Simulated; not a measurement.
## The 1T-PtS2 monolayer under a gate

How does the 1T-PtS2 monolayer take up charge from its gate?

Method: plane-wave DFT, PBE-D3(BJ), built-in PAW, in the first sound run; inputs show where later runs differ.

## (1) The structure

The cell holds 3 atoms: 2 S and 1 Pt. Cell: a = 3.570 Å, b = 3.570 Å, c = 35.014 Å, α = 90.0°, β = 90.0°, γ = 120.0°. Vacuum lies along c.

## (2) Relaxing the slab

The starting cell is a guess, so the in-plane lattice and the atoms are relaxed first, with the slab cut off from its images along the normal.

Input file input.yaml:

```yaml
crystal:
  lattice:
    - [3.57, 0.0, 0.0]
    - [-1.785, 3.0917106915, 0.0]
    - [0.0, 0.0, 35.0140863942]
  atoms:
    - { symbol: S, position: [0.6666666667, 0.3333333333, 0.4712389127] }
    - { symbol: Pt, position: [0.0, 0.0, 0.5] }
    - { symbol: S, position: [0.3333333333, 0.6666666667, 0.5287610873] }
  periodic: [true, true, false]
kpoints:
  mp_grid: { grid: [12, 12, 1] }
hamiltonian:
  xc: pbe
  dispersion: d3bj
scf:
  occupations: { method: fermi_dirac, width: 0.05 }
  convergence: { dr2_threshold: 1.0e-09 }
relax:
  f_tol: 0.004
  max_steps: 90
  cell: {}
output:
  write_potential: true
  write_density: true
  volumetric_format: npy
```

Started as:

```sh
dft run input.yaml --threads 4 --pin off --max-ram 8192MiB --backend cpu --events-out ev --progress --plain --runs-dir out
```

Numbers of over 12 decimals in the logs are rounded to 6 here.

Output:

```text
Warning: relax.cell: scf.convergence.dr2_threshold = 1e-9 eV is looser than the 2.07845082414e-10 eV advised for a relaxation that steers and ends on the stress (1e-10 eV for each atom of the cell: 3, times the square of relax.cell.stress_2d_tol = 0.05 N/m over 12.0 Å (the atoms' height at the walk's start and 5 Å past either face), 4.162e-2 GPa, over a crystal's default 0.05). What an SCF threshold leaves in a stress goes as its square root, and in the free energy as the threshold itself, and one threshold admits the most on a small cell: [figures from the program's tests cut] Set scf.convergence.dr2_threshold to 2.07845082414e-10 eV or tighter. [rest of the remark cut]
Engine: dft, aarch64-unknown-linux-gnu
Pseudopotentials: kind: paw
Pseudopotential: S, paw, valence charge 6, recommended cutoff 420 eV (normal), S.paw
Pseudopotential: Pt, paw, valence charge 18, recommended cutoff 420 eV (normal), Pt.paw
Functional definition: PBE
  parameter kappa = 0.804
  parameter beta = 0.066725
  exchange = pbe_x(kappa = kappa, mu = beta*pi^2/3)
  correlation = pbe_c(beta = beta)
Crystal: 3 atoms, lattice volume = 386.465 Å³
Basis set: ecut = 420 eV, 7455 PW (Γ), exchange–correlation on 48×48×480 points (8 copies of the dense FFT grid, shifted against one another)
Bands: 19, of which v1, the nominal top of the filled ones, is band 15 counted from 1 (14 counted from 0)
Symmetry: 12 space group operations
Space group: P-3m1 (ITA 164), of the structure as read, at distance tolerance 7.3e-5 Å
k-points: 19 of 144
Non-local potential: S, projectors of the file, l = 0: 2, l = 1: 2, l = 2: 2
Non-local potential: Pt, projectors of the file, l = 0: 3, l = 1: 2, l = 2: 2, l = 3: 1
PAW form: soft (Blöchl's): semilocal exchange-correlation on the pseudo side does not see the compensation charge
PAW one-centre angular grid: S, 110 points (default); XC on 64 Gauss nodes
PAW one-centre angular grid: Pt, 590 points (default); XC on 64 Gauss nodes
Initial density: superposition of atomic densities (neutral atoms: chi_scale 0, normalization atom), corrected by the library's trained network
Initial wavefunctions: pseudopotential atomic-orbital guess
Functional: x = pbe(κ = 0.804, μ = 0.219515), c = pbe(β = 0.066725)
SCF iter   1: F=—  HF=-14328.419078 eV  |F-HF|=—  |Δ(HF+E_count)|=         —  Δρ=1.89e-3  dr2=2.84e-2  ethr=1.77e-3  ⟨swp⟩=16.3  Hψ=3699  notcnv=0
preconditioner: auto → Resta (q_TF=auto, 1.782 Å⁻¹)  ε∞=1.8  [insulator: Δε(μ)=1.451 eV  Ē_g=10.134 eV  σ=0.050 eV  W_gap=1.00  n_scr=18 (ndim 8)  ℏωp=8.9 eV  f_vac=0.828  D(μ)=0.00/eV (n_scr^D=0)  ε∞_Penn≈1.8  vacuum switching on, ρ_ref=7.4e-3 e/Å³]
SCF iter   2: F=—  HF=-14328.412388 eV  |F-HF|=—  |Δ(HF+E_count)|=   6.69e-3  Δρ=1.06e-3  dr2=4.64e-3  ethr=9.47e-5  ⟨swp⟩=3.7  Hψ=998  notcnv=0
SCF iter   3: F=—  HF=-14328.412131 eV  |F-HF|=—  |Δ(HF+E_count)|=   2.57e-4  Δρ=5.17e-4  dr2=1.34e-3  ethr=1.55e-5  ⟨swp⟩=3.4  Hψ=852  notcnv=0
SCF iter   4: F=—  HF=-14328.412051 eV  |F-HF|=—  |Δ(HF+E_count)|=   7.98e-5  Δρ=1.95e-4  dr2=1.10e-4  ethr=4.46e-6  ⟨swp⟩=2.8  Hψ=603  notcnv=0
SCF iter   5: F=—  HF=-14328.412100 eV  |F-HF|=—  |Δ(HF+E_count)|=   4.91e-5  Δρ=4.49e-5  dr2=9.52e-6  ethr=3.68e-7  ⟨swp⟩=2.5  Hψ=673  notcnv=0
SCF iter   6: F=—  HF=-14328.412166 eV  |F-HF|=—  |Δ(HF+E_count)|=   6.55e-5  Δρ=7.23e-6  dr2=1.46e-7  ethr=3.17e-8  ⟨swp⟩=3.2  Hψ=811  notcnv=0
SCF iter   7: F=—  HF=-14328.412227 eV  |F-HF|=—  |Δ(HF+E_count)|=   6.11e-5  Δρ=1.31e-6  dr2=6.75e-9  ethr=4.87e-10  ⟨swp⟩=3.6  Hψ=908  notcnv=0
SCF iter   8: F=-14328.412227 eV  HF=-14328.412227 eV  |F-HF|=9.53e-10  |Δ(HF+E_count)|=   1.51e-9  Δρ=3.71e-7  dr2=5.66e-10  ethr=3.33e-12  ⟨swp⟩=13.3  Hψ=3298  notcnv=0
SCF 1 converged in 8 iterations: F = -14328.412227 eV  dr2 = 5.66e-10
  greatest PAW one-centre occupation: 1.000 electrons in one spin orbital (limit 2), on the Pt atom at site 1 (counted from 0), in its partial waves of l = 0
relax step   1: F+E_penalty+E_count = -14328.41222700 eV  Δ(F+E_penalty+E_count) = +0.000e0 eV  max|allowed force component| = 3.086e0 eV/Å  Δτ_max = 0.0000 Å  P = +9.832 N/m  Ω = 386.465 Å³  fix = [c, alpha, beta]  reactions: c +0.000 N/m  (8 SCF iters, accepted)
Crystal: 3 atoms, lattice volume = 387.405 Å³
Initial density: handed on by an earlier stage of this run
Initial wavefunctions: those handed on with the density
iter 1 solved again at ethr=2.58e-4 eV; its pass at ethr=3.10e-3 eV (dr2=7.74e-2 eV) is discarded
SCF iter   1: F=—  HF=-14329.079302 eV  |F-HF|=—  |Δ(HF+E_count)|=         —  Δρ=6.55e-3  dr2=8.53e-2  ethr=2.58e-4  ⟨swp⟩=2.4  Hψ=3312  notcnv=0
preconditioner: auto → Resta (q_TF=auto, 1.781 Å⁻¹)  ε∞=1.9  [insulator: Δε(μ)=1.716 eV  Ē_g=9.332 eV  σ=0.050 eV  W_gap=1.00  n_scr=18 (ndim 8)  ℏωp=8.8 eV  f_vac=0.818  D(μ)=0.00/eV (n_scr^D=0)  ε∞_Penn≈1.9  vacuum switching on, ρ_ref=6.3e-3 e/Å³]
SCF iter   2: F=—  HF=-14329.067590 eV  |F-HF|=—  |Δ(HF+E_count)|=   1.17e-2  Δρ=3.72e-3  dr2=3.57e-2  ethr=2.58e-4  ⟨swp⟩=2.4  Hψ=638  notcnv=0
SCF iter   3: F=—  HF=-14329.066373 eV  |F-HF|=—  |Δ(HF+E_count)|=   1.22e-3  Δρ=2.04e-3  dr2=2.00e-2  ethr=1.19e-4  ⟨swp⟩=3.2  Hψ=869  notcnv=0
SCF iter   4: F=—  HF=-14329.063114 eV  |F-HF|=—  |Δ(HF+E_count)|=   3.26e-3  Δρ=3.54e-4  dr2=2.60e-4  ethr=6.65e-5  ⟨swp⟩=2.8  Hψ=677  notcnv=0
SCF iter   5: F=—  HF=-14329.063136 eV  |F-HF|=—  |Δ(HF+E_count)|=   2.18e-5  Δρ=5.80e-5  dr2=1.07e-5  ethr=8.67e-7  ⟨swp⟩=3.5  Hψ=864  notcnv=0
SCF iter   6: F=—  HF=-14329.063093 eV  |F-HF|=—  |Δ(HF+E_count)|=   4.34e-5  Δρ=1.95e-5  dr2=1.56e-6  ethr=3.58e-8  ⟨swp⟩=3.2  Hψ=836  notcnv=0
SCF iter   7: F=—  HF=-14329.063154 eV  |F-HF|=—  |Δ(HF+E_count)|=   6.17e-5  Δρ=7.06e-6  dr2=1.64e-7  ethr=5.19e-9  ⟨swp⟩=3.0  Hψ=736  notcnv=0
SCF iter   8: F=—  HF=-14329.063154 eV  |F-HF|=—  |Δ(HF+E_count)|=   6.72e-9  Δρ=1.73e-6  dr2=1.08e-8  ethr=5.45e-10  ⟨swp⟩=2.9  Hψ=812  notcnv=0
SCF iter   9: F=-14329.063154 eV  HF=-14329.063154 eV  |F-HF|=7.77e-10  |Δ(HF+E_count)|=   1.78e-9  Δρ=1.76e-7  dr2=8.40e-11  ethr=3.33e-12  ⟨swp⟩=10.5  Hψ=3445  notcnv=0
SCF 2 converged in 9 iterations: F = -14329.063154 eV  dr2 = 8.40e-11
relax step   2: F+E_penalty+E_count = -14329.06315431 eV  Δ(F+E_penalty+E_count) = -6.509e-1 eV  max|allowed force component| = 2.093e-1 eV/Å  Δτ_max = 0.1998 Å  P = -0.403 N/m  Ω = 387.405 Å³  energy of the carried Pulay correction = -3.281e-5 eV  fix = [c, alpha, beta]  reactions: c +0.000 N/m  (9 SCF iters, accepted)
Crystal: 3 atoms, lattice volume = 381.724 Å³
Basis set: ecut = 420 eV, 7383 PW (Γ), exchange–correlation on 48×48×480 points (8 copies of the dense FFT grid, shifted against one another)
iter 1 solved again at ethr=8.72e-6 eV; its pass at ethr=3.10e-3 eV (dr2=2.62e-3 eV) is discarded
SCF iter   1: F=—  HF=-14329.073369 eV  |F-HF|=—  |Δ(HF+E_count)|=         —  Δρ=1.22e-3  dr2=2.41e-3  ethr=8.72e-6  ⟨swp⟩=3.4  Hψ=3163  notcnv=0
preconditioner: auto → Resta (q_TF=auto, 1.786 Å⁻¹)  ε∞=1.9  [insulator: Δε(μ)=1.813 eV  Ē_g=9.295 eV  σ=0.050 eV  W_gap=1.00  n_scr=18 (ndim 8)  ℏωp=8.9 eV  f_vac=0.818  D(μ)=0.00/eV (n_scr^D=0)  ε∞_Penn≈1.9  vacuum switching on, ρ_ref=6.3e-3 e/Å³]
SCF iter   2: F=—  HF=-14329.073105 eV  |F-HF|=—  |Δ(HF+E_count)|=   2.64e-4  Δρ=5.97e-4  dr2=7.54e-4  ethr=8.02e-6  ⟨swp⟩=2.9  Hψ=599  notcnv=0
SCF iter   3: F=—  HF=-14329.073097 eV  |F-HF|=—  |Δ(HF+E_count)|=   7.71e-6  Δρ=3.71e-4  dr2=5.69e-4  ethr=2.51e-6  ⟨swp⟩=3.4  Hψ=746  notcnv=0
SCF iter   4: F=—  HF=-14329.073008 eV  |F-HF|=—  |Δ(HF+E_count)|=   8.93e-5  Δρ=4.51e-5  dr2=4.30e-6  ethr=1.90e-6  ⟨swp⟩=2.6  Hψ=543  notcnv=0
SCF iter   5: F=—  HF=-14329.072902 eV  |F-HF|=—  |Δ(HF+E_count)|=   1.06e-4  Δρ=1.81e-5  dr2=7.09e-7  ethr=1.43e-8  ⟨swp⟩=3.6  Hψ=864  notcnv=0
SCF iter   6: F=—  HF=-14329.072966 eV  |F-HF|=—  |Δ(HF+E_count)|=   6.39e-5  Δρ=2.42e-6  dr2=1.31e-8  ethr=2.36e-9  ⟨swp⟩=3.1  Hψ=797  notcnv=0
SCF iter   7: F=-14329.072966 eV  HF=-14329.072966 eV  |F-HF|=1.63e-9  |Δ(HF+E_count)|=   4.43e-9  Δρ=6.54e-7  dr2=8.75e-10  ethr=3.33e-12  ⟨swp⟩=10.4  Hψ=3417  notcnv=0
SCF 3 converged in 7 iterations: F = -14329.072966 eV  dr2 = 8.75e-10
relax step   3: F+E_penalty+E_count = -14329.07296562 eV  Δ(F+E_penalty+E_count) = -9.811e-3 eV  max|allowed force component| = 1.640e-2 eV/Å  Δτ_max = 0.0325 Å  P = -0.253 N/m  Ω = 381.724 Å³  energy of the carried Pulay correction = +1.667e-4 eV  fix = [c, alpha, beta]  reactions: c -0.000 N/m  (7 SCF iters, accepted)
[...]
relax step   4: F+E_penalty+E_count = -14329.07326970 eV  Δ(F+E_penalty+E_count) = -3.041e-4 eV  max|allowed force component| = 1.045e-2 eV/Å  Δτ_max = 0.0026 Å  P = -0.065 N/m  Ω = 380.555 Å³  energy of the carried Pulay correction = +2.082e-4 eV  fix = [c, alpha, beta]  reactions: c -0.000 N/m  (7 SCF iters, accepted)
[...]
relax step   5: F+E_penalty+E_count = -14329.07329384 eV  Δ(F+E_penalty+E_count) = -2.414e-5 eV  max|allowed force component| = 9.546e-4 eV/Å  Δτ_max = 0.0001 Å  P = -0.002 N/m  Ω = 380.316 Å³  energy of the carried Pulay correction = +2.166e-4 eV  fix = [c, alpha, beta]  reactions: c -0.000 N/m  (5 SCF iters, accepted)
Initial wavefunctions: pseudopotential atomic-orbital guess (no wavefunctions were taken with the density)
iter 1 solved again at ethr=3.76e-7 eV; its pass at ethr=3.10e-3 eV (dr2=1.13e-4 eV) is discarded
SCF iter   1: F=—  HF=-14329.073157 eV  |F-HF|=—  |Δ(HF+E_count)|=         —  Δρ=1.17e-5  dr2=8.82e-8  ethr=3.76e-7  ⟨swp⟩=5.2  Hψ=4907  notcnv=0
eigensolver tolerance schedule: the retry pair's looser diagonalisation over-reported the residual by 1278.31 of it (diagonalisation noise at 0.18 of the residual, at the tolerance the schedule requests for it); recorded, not acted on — ethr = c·dr2/N_el stays at c = 1.0e-1
preconditioner: auto → Resta (q_TF=auto, 1.787 Å⁻¹)  ε∞=1.9  [insulator: Δε(μ)=1.821 eV  Ē_g=9.309 eV  σ=0.050 eV  W_gap=1.00  n_scr=18 (ndim 8)  ℏωp=8.9 eV  f_vac=0.818  D(μ)=0.00/eV (n_scr^D=0)  ε∞_Penn≈1.9  vacuum switching on, ρ_ref=6.3e-3 e/Å³]
SCF iter   2: F=—  HF=-14329.073117 eV  |F-HF|=—  |Δ(HF+E_count)|=   4.02e-5  Δρ=6.24e-6  dr2=2.69e-8  ethr=2.94e-10  ⟨swp⟩=4.9  Hψ=1286  notcnv=0
SCF iter   3: F=—  HF=-14329.073117 eV  |F-HF|=—  |Δ(HF+E_count)|=   1.31e-8  Δρ=2.24e-6  dr2=2.32e-8  ethr=8.95e-11  ⟨swp⟩=3.4  Hψ=793  notcnv=0
SCF iter   4: F=-14329.073117 eV  HF=-14329.073117 eV  |F-HF|=2.73e-10  |Δ(HF+E_count)|=   2.78e-9  Δρ=4.98e-7  dr2=9.84e-10  ethr=3.33e-12  ⟨swp⟩=16.2  Hψ=3747  notcnv=0
SCF 6 converged in 4 iterations: F = -14329.073117 eV  dr2 = 9.84e-10
relax step   6: F+E_penalty+E_count = -14329.07311713 eV  Δ(F+E_penalty+E_count) = +1.767e-4 eV  max|allowed force component| = 8.705e-4 eV/Å  Δτ_max = 0.0000 Å  P = -0.006 N/m  Ω = 380.316 Å³  fix = [c, alpha, beta]  reactions: c -0.000 N/m  stress off target by 5.89e-3 N/m on what of the cell is left free  SCF on the basis re-selected at this cell (its energy is not comparable with the rows above)  (4 SCF iters)
basis re-selected at this cell: Δ(F+E_penalty+E_count) = +1.767e-4 eV, ΔP = -0.004 N/m vs the last step (what re-selecting the basis moved, of the pressure what is left beyond the Pulay correction that the steps carried, after the strain that the cell walked since its last selection, with what the two solves' SCF thresholds leave and, on support functions, any second-order correction that the steps lacked; it is no m [...]
WARN: The output density's exchange-correlation potential varies sharply where the density is thin. Do not read a vacuum level from v_tot or v_xc, or from such a field of the output density. On a cell that repeats whose density bears no net charge and no dipole along the vacuum's axis use v_es (v_loc + v_h of the components); under efield.dipole_correction with no amplitude use v_es + v_field, which holds any externa [...]
SCF converged after 4 iterations
Free energy (F): -14329.073117 eV
Harris-Foulkes:  -14329.073117 eV  (|F-HF|=2.73e-10)
Internal energy: -14329.073117 eV  (E = F + TS)
E sigma→0 (E₀):  -14329.073117 eV
Fermi energy:    -5.422140 eV
--- Per-component energies (eV) ---
  E_band       = -807.649040
  E_kinetic    = 849.612545
  E_local      = -60025.663733  (includes V_loc(G=0)·N_el)
  E_nonlocal   = 255.108553
  E_hartree    = 29444.043685
  E_xc         = -455.601466
  E_vxc        = -477.172144  (∫ρ·V_xc dr)
  E_paw        = -10653.848048  (= ΣΔE_a)
  E_vpaw       = -297.625566  (= ΣTr[D̂ρ^β])
  E_aug_tail   = 0.000193  (compensation charges beyond the density's cutoff)
  E_ewald      = 26258.102613
  E_disp       = -0.827460  (pairwise vdW)
  E_smearing   = -0.000000  (= −TS)
  E_closure    = 0.000000  (closes the sum)
  Σ components = -14329.073117   (vs F -14329.073117, Δ=0.00e0)
--- Forces (eV/Å), atoms counted from 1 ---
  atom   1  S     -0.00000000     0.00000000     0.00087049
  atom   2  Pt    -0.00000000     0.00000000     0.00000000
  atom   3  S      0.00000000    -0.00000000    -0.00087049
  max |Σ_I F_I| component: 8.41e-30 eV/Å
--- 2D stress c σ (N/m, compression-positive) ---
       -0.005891      -0.000000       0.000000
       -0.000000      -0.005891       0.000000
        0.000000       0.000000      -0.000000
  P = ½ c Tr σ = -0.0059 N/m
--- Band table (eV; the first three rows and the last of 19) ---
  k-point 0: bands = [... 11 lower, -7.1697, -7.0589, -6.5895, -6.5895, -3.1020, -3.1020, -0.9141, -0.5595]
  k-point 1: bands = [... 11 lower, -7.5520, -6.9240, -6.5454, -6.4271, -3.5302, -3.2197, -0.7090, -0.3865]
  k-point 2: bands = [... 11 lower, -8.0785, -6.6542, -6.5211, -6.3671, -4.2770, -3.4396, -0.2274, -0.0368]
  k-point 18: bands = [... 11 lower, -8.8121, -8.6468, -7.0441, -7.0441, -4.1717, -4.1717, 0.5279, 2.6075]
  the weakly bound empty levels are not read free of the cell's end (no_gap_told)
--- Relaxed structure (5 steps of the walk, 5 accepted, 1 SCFs on fresh bases) ---
  F+E_penalty+E_count = -14329.07311713 eV   max|allowed force component| = 8.705e-4 eV/Å   (the final SCF, on the basis selected at the relaxed cell)
  cell:  # Å, volume = 380.3160 Å³
    - [3.541487, 0.0, 0]
    - [-1.770743, 3.067017, 0]
    - [0, 0, 35.0140863942]
  atoms:
    - { symbol: S, position: [0.666667, 0.333333, 0.464533] }
    - { symbol: Pt, position: [0, 0, 0.500000] }
    - { symbol: S, position: [0.333333, 0.666667, 0.535467] }
```

Wall time 12 s (4 threads of Arm Neoverse V2, shared host); peak memory 0.67 GiB; 46 s of CPU time.

Step by step:

| step | energy less that of the first step (eV) | largest force component (eV/Å) | volume (Å³) |
| --- | --- | --- | --- |
| 1 | 0.0000 | 3.0862 | 386.46 |
| 2 | -0.6509 | 0.2093 | 387.40 |
| 3 | -0.6607 | 0.0164 | 381.72 |
| 4 | -0.6610 | 0.0104 | 380.56 |
| 5 | -0.6611 | 0.0010 | 380.32 |
| 6* | -0.6609 | 0.0009 | 380.32 |

Relaxation steps marked * repeat the geometry before them on a plane-wave basis chosen anew for their cell, so energy and pressure can jump there.

The run keeps the 12 symmetry operations that it works with, so distortions that break them were not tested.

| cell as run | before | after | change |
| --- | --- | --- | --- |
| a (Å) | 3.570 | 3.541 | -0.8 % |
| b (Å) | 3.570 | 3.541 | -0.8 % |

The atoms that moved most (Å, along periodic axes as changes of fractional coordinates times the final cell, across vacuum about the mean position):

| atom | dx | dy | dz | length |
| --- | --- | --- | --- | --- |
| S1 | 0.000 | 0.000 | -0.235 | 0.235 |
| S3 | 0.000 | 0.000 | 0.235 | 0.235 |

Final coordinates:

```xyz
3
Lattice="3.5415 0.0000 0.0000 -1.7707 3.0670 0.0000 0.0000 0.0000 35.0141" Properties=species:S:1:pos:R:3
S     1.7707    1.0223   16.2652
Pt    0.0000    0.0000   17.5070
S     0.0000    2.0447   18.7489
```

The lattice constant a goes from 3.570 to 3.541 Å.

[end of part 1 of 4]

[Logs are printed without paths, hosts, clocks, repeated set-up lines and the standing remarks that a program may print on its own settings, such as how far it seeks lower states.]

[Hosts, paths, dates, database ids (printed as entryN), source tags and the programs' standing remarks are cut or masked in the printed files.]

[Maps of the electrostatic potential energy from the program leave out the sawtooth potential of an applied field or a dipole correction, so their vacuum need not be flat; planar profiles and work functions include it.]
